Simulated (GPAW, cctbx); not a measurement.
# How far are the atoms of ZnS from free atoms?

Question: by how much does bonding change the X-ray structure factors of ZnS, how firmly does DFT give the change, and what does a routine refinement make of it?

The structure was built from the wurtzite structure type, with a starting volume within about 10 % of a database entry's, and then relaxed; it need not be the stable form. All numbers below are calculated.

**1. Relax the structure**

The density hangs on the geometry, so cell and atoms are relaxed first, with the symmetry held. The cutoff is set higher than for the density because stress converges slowly with plane waves.

Settings: GPAW 26.7.0, PBE, 570 eV, 4×4×3 k-points (along the axes of the calculation cell), Fermi–Dirac width 0.05 eV, BFGS to 0.03 eV/Å.

```text
cell
1.0
     3.781906362    0.000000000    0.000000000
    -1.890953181    3.275226984    0.000000000
     0.000000000    0.000000000    6.171807447
Zn S
2 2
Direct
0.333333333 0.666666667 0.000000000
0.666666667 0.333333333 0.500000000
0.333333333 0.666666667 0.377000000
0.666666667 0.333333333 0.877000000
```

```console
$ OMP_NUM_THREADS=1 mpirun -n 4 gpaw python run.py > gpaw.log
```

```text
BFGS:    0      -13.732252        0.551957
BFGS:    1      -13.744629        0.488031
BFGS:    2      -13.794029        0.090679
BFGS:    3      -13.794621        0.054284
BFGS:    4      -13.794911        0.031278
BFGS:    5      -13.795114        0.016533
cell  3.8550 3.8550 6.2931  90.00 90.00 120.00
volume 80.994 A^3, largest force 0.009 eV/A, largest stress 0.13 GPa
```

After 5 steps the volume has changed by +5.9 % and the energy by -0.063 eV; the largest stress left is 0.13 GPa. It took 40 s on 4 cores of Arm Neoverse N1 (shared host), peak memory 0.76 GiB.

Relaxed structure: P6_3mc (no. 186), a = 3.8550 Å, b = 3.8550 Å, c = 6.2931 Å, α = 90.00°, β = 90.00°, γ = 120.00°.

```csv
atom,mult.,x,y,z
Zn1,2,1/3,2/3,0.0012
S1,2,1/3,2/3,0.3758
```

**2. The all-electron density**

X-rays see the whole electron density, so the PAW density is rebuilt with its core regions. Subtracting spherical free atoms from the same code cancels the cores and leaves the deformation density Δρ, the part due to bonding.

Settings: PBE, 450 eV, 6×6×3 k-points (along the axes of the calculation cell), Fermi–Dirac width 0.05 eV; primitive cell of 4 atoms.

```console
$ OMP_NUM_THREADS=1 mpirun -n 4 gpaw python run.py > gpaw.log
```

```text
|iter:   1|       0s |  -14.515718 | +0.35 |       |
|iter:   2|       1s |  -14.371144 | -0.82 | -1.18 |
|iter:   3|       2s |  -13.797504 | -1.21 | -1.23 |
...
|iter:   7|       4s |  -13.799759c| -4.44 | -3.47 |
|iter:   8|       4s |  -13.799773c| -5.12 | -3.81 |
|iter:   9|       5s |  -13.799773c| -7.62c| -4.85c|
```

```text
grid (40, 40, 64)  electrons 92.000  moved by bonding 0.865 e
deformation density beyond 0.5 A of the nuclei: max 0.133, min -0.081 e/A^3
atom        x       y       z   Voronoi charge  moment
Zn1    0.3333  0.6667  0.0012      0.287       0.00
Zn2    0.6667  0.3333  0.5012      0.287       0.00
S 3    0.3333  0.6667  0.3758     -0.287       0.00
S 4    0.6667  0.3333  0.8758     -0.287       0.00
mean inner potential of superposed free atoms 13.021 V
total magnetic moment 0.000 muB
```

Deformation density in a plane through the shortest contact of the Zn atom at the origin, in 0.01 e/Å³ (clipped at ±99); x from -1.6 to 4.0 Å, y from 2.4 down to -2.4 Å:

```text
 12   2   .   .  -3   0   0  -1  -1  -2  -4  -4   .   .  -2  -4
 11   1   .   .  -2   0   0  -1  -1  -2  -4  -5   .   .  -3  -4
  5   2   5  11   8   3   0  -1  -1  -1  -1  -3  -7  -7  -7  -2
  2   4   9  12   7   2  -1  -1   0   2   4   8   6   1  -2  -1
  0   1   2   0  -5  -6  -4   0   3   3   5  12  12   6   1  -1
 -1  -2  -4  -6   .  -3  -6   2   9   5  -2   .   3   2   0  -1
 -2  -3  -5  -2   .   .  -8   3  13   9   .   .  -7  -2   0  -1
 -1  -3  -5  -6   .  -3  -6   2   8   4  -6   .  -1   1   0  -1
 -1  -1  -2  -5  -6  -5  -4   0   2   1  -2   0   3   2   0  -1
 -1  -1  -1  -2  -3  -3  -2  -1   0   0   0   1   2   1   0  -1
 -1  -1  -1  -1  -1  -2  -1  -1  -1  -1   0   0   0  -1  -1  -1
 -1  -1  -1  -1  -1  -1  -1  -1  -1  -1  -1  -1  -1  -1  -1  -1
 -1  -1  -1  -1  -1  -1  -1  -1  -1  -1  -1  -1  -1  -1  -1  -1
```

Atoms in or within 0.15 Å of the plane: Zn (0.0, 0.0), Zn (3.1, 2.2), S (2.4, 0.0), S (-0.8, 2.2) Å. Dots mark points within about 0.45 Å of a nucleus; large values next to them are atomic features.

S gains most (-0.29 e) and Zn loses most (+0.29 e), as electronegativity suggests. Such charges fall far short of formal ones, since overlapping free atoms already put density on their neighbours. Along the shortest contact from the Zn atom at the map's origin, Zn–S at 2.36 Å, Δρ is +0.09 e/Å³ at the midpoint and highest, +0.13, 1.46 Å from Zn (points within 0.5 Å of a nucleus left out): a bond charge, the mark of covalency, pulled towards S. Point values carry grid noise of about 0.01 e/Å³. The run needed 9 iterations, 11 s.

**3. From the density to structure factors**

The Fourier components of Δρ, added to those of the free atoms, give the static X-ray structure factors; the Mott–Bethe relation turns them into the Fourier components V of the potential that fast electrons feel.

```text
static structure factors of the conventional cell: F in electrons, V (Mott-Bethe) in volts
   h  k  l      d  |F| table  |F| free   |F| DFT   change   |V| free  |V| DFT  change %
   1  0  0  3.3385    38.714    38.719    38.865    0.146     4.592    4.500     -2.0
   0  0  2  3.1465    57.046    57.027    57.078    0.052     6.273    6.189     -1.3
   1  0  1  2.9492    32.820    32.763    32.582   -0.181     2.871    2.874      0.1
   1  0  2  2.2898    25.861    25.779    25.755   -0.023     2.487    2.490      0.1
   1  1  0  1.9275    63.786    63.553    63.424   -0.129     5.981    6.008      0.5
   1  0  3  1.7762    49.843    49.630    49.490   -0.139     4.416    4.442      0.6
   2  0  0  1.6693    29.791    29.666    29.419   -0.248     2.576    2.615      1.5
   1  1  2  1.6436    44.840    44.599    44.452   -0.147     3.616    3.642      0.7
   2  0  1  1.6135    26.770    26.550    26.677    0.127     1.763    1.747     -1.0
   0  0  4  1.5733    22.670    22.386    22.542    0.156     0.787    0.767     -2.5
   2  0  2  1.4746    21.141    21.036    20.900   -0.136     1.607    1.626      1.2
   1  0  4  1.4232    10.623    10.510    10.574    0.064     0.400    0.393     -1.8
   2  0  3  1.3062    42.134    41.987    42.040    0.053     3.122    3.118     -0.1
   2  1  0  1.2618    25.422    25.341    25.417    0.076     1.862    1.855     -0.4
```

The largest X-ray change is -0.25 e on 200, 0.8 % of |F|. For electrons V goes as (Z − F)/g², so a change of F counts against Z − F, which is small at low angle and wherever the atoms' terms cancel: |V| of 004 moves by -2.5 % (0.79 to 0.77 V) against +0.7 % in |F|. The last three rows still change by up to 0.08 e; the table stops while the angles are still low. The tabulated Hartree–Fock atoms differ from the free DFT atoms by up to 0.28 e, so the choice of reference atom matters too.

**4. The functional ladder**

The same geometry is run with other functionals, to see whether the bonding signal is larger than the spread between approximations. Free atoms are LDA for LDA and PBE otherwise. Any other changed setting is in the row's label.

```csv
run,ΔF 200 (e),ΔF 101 (e),ΔF 004 (e),q(S) (e),moved (e),time
PBE,-0.248,-0.181,+0.156,-0.287,0.865,11 s
LDA,-0.255,-0.178,+0.134,-0.263,0.812,11 s
revPBE,-0.246,-0.182,+0.176,-0.300,0.903,12 s
```

At the base's settings ΔF(200) spans -0.255 to -0.246 e, a spread of 4 % of the PBE value; over the three listed reflections the spread is at most 27 %, so the sign holds and the size hangs on the functional. Times are from shared hosts.

**5. Refining ordinary atoms against data with bonding**

Routine crystallography fits spherical atoms. To see the bias, intensities are simulated from tabulated atoms plus the DFT change ΔF, so that bonding alone can misfit (3486 reflections of the full sphere, merged to the counts below, to 0.45 Å, 0.5 % proportional noise plus counting noise, assumed isotropic U as listed, Δρ smeared by the mean U) and refined with cctbx over different ranges.

```
                    range  data      R1  GooF  U Zn1 (true 0.0084)  U S1 (true 0.0103)  largest shift (Å)  Δρ max, min (e/Å³)
                 all data   396  0.0040  1.07               0.0084              0.0103             0.0001         0.10, -0.10
 low resolution, d > 0.84    71  0.0036  1.60               0.0083              0.0103             0.0006         0.08, -0.06
     high order, d < 0.75   299  0.0044  0.91               0.0084              0.0103             0.0001         0.07, -0.06
occupancies free, d > 0.7   118  0.0033  1.37               0.0084              0.0101             0.0002         0.10, -0.07
```

With all data GooF is 1.07, diluted by the many high-angle data; the misfit shows at low resolution; the top residual peak, near noise level, lies 0.75 Å from S and 1.60 Å from Zn. No U is off by more than 3 s.u. at low resolution. With Zn1 held at 1 and the scale free, the other occupancies refine to S1 0.994(0.003), within three s.u. of full.

**6. Answer**

Bonding moves 0.86 e in the primitive cell of ZnS and changes the structure factors of the conventional cell in the table above by at most 0.25 e (200, 0.8 %). The shortest bond, Zn–S, has Δρ = +0.09 e/Å³ at its midpoint, a covalent bond charge. At the base's settings ΔF(200) spans -0.255 to -0.246 e, a spread of 4 % of the PBE value; over the three listed reflections the spread is at most 27 %, so the sign holds and the size hangs on the functional. With all data GooF is 1.07, diluted by the many high-angle data. Limits: static density, frozen cores, no spin–orbit coupling.

[Outputs are excerpts: Python notices, other lines and further rows are left out; steps that failed or that the build refused (PBEsol, TPSS) are not shown.]

[Logs are printed without paths, hosts, clocks, repeated set-up lines and the standing remarks that a program may print on its own settings, such as how far it seeks lower states.]
